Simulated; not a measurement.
# N2 on Au(111), bridge start, 2x2 cell: work function, bands and core levels, part 3 of 3

Aim: how the adsorbate changes the work function, the valence spectrum and the core levels in N2 on Au(111), bridge start, 2x2 cell.

DFT, PBE, plane-wave PAW, scalar-relativistic; PAW set soft_1 (the session's first sound run).

So far, work function, upper face (eV): step 2 (the clean face, PBE) 5.26; step 3 (relaxing the atoms, PBE) 5.11; step 4 (layer-resolved bands, DOS and potential, PBE) 5.11; step 5 (with spin–orbit coupling, PBE spin-orbit) 5.14.

## Step 8: Z+1 stand-in on atom 4

A self-consistent run at this geometry gives its density, potential and energy.

System of this step: HgAu15N2. The cell holds 18 atoms: 2 N, 15 Au and 1 Hg. Its edges and angles: a = 5.883 Å, b = 5.883 Å, c = 24.775 Å, α = 90.0°, β = 90.0°, γ = 60.0°. It derives from Au. Regions: ad, 2 atoms (2 N); L1, 4 atoms (3 Au and 1 Hg); L2, 4 atoms (4 Au); L3, 4 atoms (4 Au); rest, 4 atoms (4 Au). Vacuum lies along c.

The same swap on atom 4.

The input, input.yaml:

```yaml
crystal:
  lattice:
    - [5.8831284195, 0.0, 0.0]
    - [2.9415642097, 5.094938665, 0.0]
    - [0.0, 0.0, 24.7753313595]
  atoms:
    - { symbol: "N", position: [0.2092507707, 0.0901572117, 0.7886750212] }
    - { symbol: "N", position: [0.2928188391, -0.081883327, 0.7617271532] }
    - { symbol: Au, position: [-3.4097e-05, 1.5931e-05, 0.5921734299] }
    - { symbol: Hg, position: [0.5000347177, 1.55521e-05, 0.5921722123] }
    - { symbol: Au, position: [7.1865e-06, 0.5000005148, 0.5921605429] }
    - { symbol: Au, position: [0.5000160093, 0.4999826918, 0.5921834215] }
    - { symbol: Au, position: [0.833325002, 0.3333452483, 0.4950998565] }
    - { symbol: Au, position: [0.3333374291, 0.3333459684, 0.4950996147] }
    - { symbol: Au, position: [0.8333440772, 0.8333216152, 0.4950936292] }
    - { symbol: Au, position: [0.3333381438, 0.8333312242, 0.4951115952] }
    - { symbol: Au, position: [0.166666667, 0.166666667, 0.399662752] }
    - { symbol: Au, position: [0.666666667, 0.166666667, 0.399662752] }
    - { symbol: Au, position: [0.166666667, 0.666666667, 0.399662752] }
    - { symbol: Au, position: [0.666666667, 0.666666667, 0.399662752] }
    - { symbol: Au, position: [0.0, 0.0, 0.302720472] }
    - { symbol: Au, position: [0.5, 0.0, 0.302720472] }
    - { symbol: Au, position: [0.0, 0.5, 0.302720472] }
    - { symbol: Au, position: [0.5, 0.5, 0.302720472] }
kpoints:
  mp_grid: { grid: [6, 6, 1] }
scf:
  occupations: { method: fermi_dirac, width: 0.05 }
  n_extra_bands: 16
hamiltonian:
  xc: pbe
  pseudopotentials: { kind: paw, paw: { folder: soft_1 } }
output:
  forces: true
  write_potential: true
  volumetric_format: []
efield:
  axis: 3
  dipole_correction: true
```

Launch:

```sh
dft run input.yaml --threads 8 --pin off --max-ram 40960MiB --backend cuda --events-out ev --progress --plain --runs-dir out
```

Run time: 3.2 s. Hardware: 1 × NVIDIA GB200 with 8 threads of Arm Neoverse V2, shared host; peak memory 1.5 GiB.

Numbers from this step:

```
free energy             : -211849.1058 eV
energy at zero smearing : -211849.0777 eV
smearing term TS        : 0.05628 eV
Fermi energy            : 4.640 eV
```

## Step 9: Z+1 stand-in on atom 5

System of this step: HgAu15N2. The cell holds 18 atoms: 2 N, 15 Au and 1 Hg. Cell: a = 5.883 Å, b = 5.883 Å, c = 24.775 Å, α = 90.0°, β = 90.0°, γ = 60.0°. It derives from Au. Regions: ad, 2 atoms (2 N); L1, 4 atoms (3 Au and 1 Hg); L2, 4 atoms (4 Au); L3, 4 atoms (4 Au); rest, 4 atoms (4 Au). Vacuum lies along c.

The same swap on atom 5.

input.yaml: that of step 8 with these lines changed.

```diff
@@ -9,4 +9,4 @@
     - { symbol: Au, position: [-3.4097e-05, 1.5931e-05, 0.5921734299] }
-    - { symbol: Hg, position: [0.5000347177, 1.55521e-05, 0.5921722123] }
-    - { symbol: Au, position: [7.1865e-06, 0.5000005148, 0.5921605429] }
+    - { symbol: Au, position: [0.5000347177, 1.55521e-05, 0.5921722123] }
+    - { symbol: Hg, position: [7.1865e-06, 0.5000005148, 0.5921605429] }
     - { symbol: Au, position: [0.5000160093, 0.4999826918, 0.5921834215] }
```

The job ended after 3.7 s (1 × NVIDIA GB200 with 8 threads; peak memory 1.6 GiB).

This step gave:

* free energy: -211849.1054 eV
* energy at zero smearing: -211849.0773 eV
* Fermi energy: 4.638 eV

## Step 10: Z+1 stand-in on atom 11

System of this step: HgAu15N2. The cell holds 18 atoms: 2 N, 15 Au and 1 Hg. Cell: a = 5.883 Å, b = 5.883 Å, c = 24.775 Å, α = 90.0°, β = 90.0°, γ = 60.0°. It derives from Au. Regions: ad, 2 atoms (2 N); L1, 4 atoms (4 Au); L2, 4 atoms (4 Au); L3, 4 atoms (1 Hg and 3 Au); rest, 4 atoms (4 Au). Vacuum lies along c.

The same swap on atom 11.

input.yaml: that of step 9 with these lines changed.

```diff
@@ -10,3 +10,3 @@
     - { symbol: Au, position: [0.5000347177, 1.55521e-05, 0.5921722123] }
-    - { symbol: Hg, position: [7.1865e-06, 0.5000005148, 0.5921605429] }
+    - { symbol: Au, position: [7.1865e-06, 0.5000005148, 0.5921605429] }
     - { symbol: Au, position: [0.5000160093, 0.4999826918, 0.5921834215] }
@@ -16,3 +16,3 @@
     - { symbol: Au, position: [0.3333381438, 0.8333312242, 0.4951115952] }
-    - { symbol: Au, position: [0.166666667, 0.166666667, 0.399662752] }
+    - { symbol: Hg, position: [0.166666667, 0.166666667, 0.399662752] }
     - { symbol: Au, position: [0.666666667, 0.166666667, 0.399662752] }
```

It took 3.9 s on 1 × NVIDIA GB200 with 8 threads; peak memory 1.6 GiB; 10 s of CPU time.

This step gave:

* free energy: -211848.8537 eV
* energy at zero smearing: -211848.8291 eV
* smearing term TS: 0.04914 eV
* Fermi energy: 4.611 eV

## Step 11: Shifts from the Z+1 runs

An atom with a screened core hole acts like the next element, so the difference of two such total energies is the shift between the two sites; positive is more bound. Shifts count from the last listed atom of each element.

| atom | region | replaced by | shell meant | free energy (eV) | shift (eV) |
| --- | --- | --- | --- | --- | --- |
| N1 | adsorbate | O | 1s | -211364.365 | -0.00 |
| N2 | adsorbate | O | 1s | -211364.365 | +0.00 |
| Au4 | layer 1 | Hg | 4f | -211849.106 | -0.25 |
| Au5 | layer 1 | Hg | 4f | -211849.105 | -0.25 |
| Au11 | layer 3 | Hg | 4f | -211848.854 | +0.00 |

The stand-in's nearest image is 5.9 Å away. The method gives no absolute levels and the same shift for every shell of an atom. Sites with equal energies can be equivalent by symmetry.

## Step 12: What came out

```json
{
  "work function": "5.11 eV",
  "change from the clean face": "-0.15 eV",
  "Au 5d centre of the filled part above −10 eV, from the plotted curve, layer 1": "-3.53 eV",
  "Au 5d centre of the filled part above −10 eV, from the plotted curve, layer 3": "-3.86 eV",
  "Au core shifts among the listed atoms, from the last listed one": "-0.25 to +0.00 eV"
}
```

**Reading.** The Fermi level of N2 on Au(111), bridge start, 2x2 cell lies 5.11 eV below the vacuum, a change of -0.15 eV from the clean face. Only the strongest levels a point were stored, too few to count surface states. After relaxation N2 stands 4.20 Å above the top layer, too far for a chemical bond. The bare lower face differs from the lower face of the clean 1×1 slab by 0.13 eV, a measure of the error from mesh and slab. Core shifts by the Z+1 route: Au -0.25 to +0.00 eV. Among the sites run, the most bound Au 4f level is that of Au11 (layer 3), bonded to 12 Au; the least bound, 0.25 eV shallower, that of Au4 (layer 1), tied with Au5, bonded to 9 Au. At 1486.7 eV the valence spectrum has its highest listed peaks within 13 eV at 2.0 eV (Au 5d), 2.6 eV (Au 5d) and 4.0 eV (Au 5d). The shell named is the one with most of the intensity, cross sections included, not always the one with most states there. With spin-orbit coupling on, the work function moves from 5.11 to 5.14 eV. The run has no spin polarisation and ends without a clear gap; magnetic or distorted states weren't searched for. The slab's own atoms span 7.2 Å, so bulk bands appear as a few quantum-well levels, and states of the two faces can mix. The program warns of density or levels in the vacuum in some of these runs, so vacuum levels and energy differences can be a little off.

[Logs are printed without paths, hosts, clocks, repeated set-up lines and the standing remarks that a program may print on its own settings, such as how far it seeks lower states.]

[Hosts, paths, dates, database ids (printed as entryN), source tags and the programs' standing remarks are cut or masked in the printed files.]

[Maps of the electrostatic potential energy from the program leave out the sawtooth potential of an applied field or a dipole correction, so their vacuum need not be flat; work functions include it.]
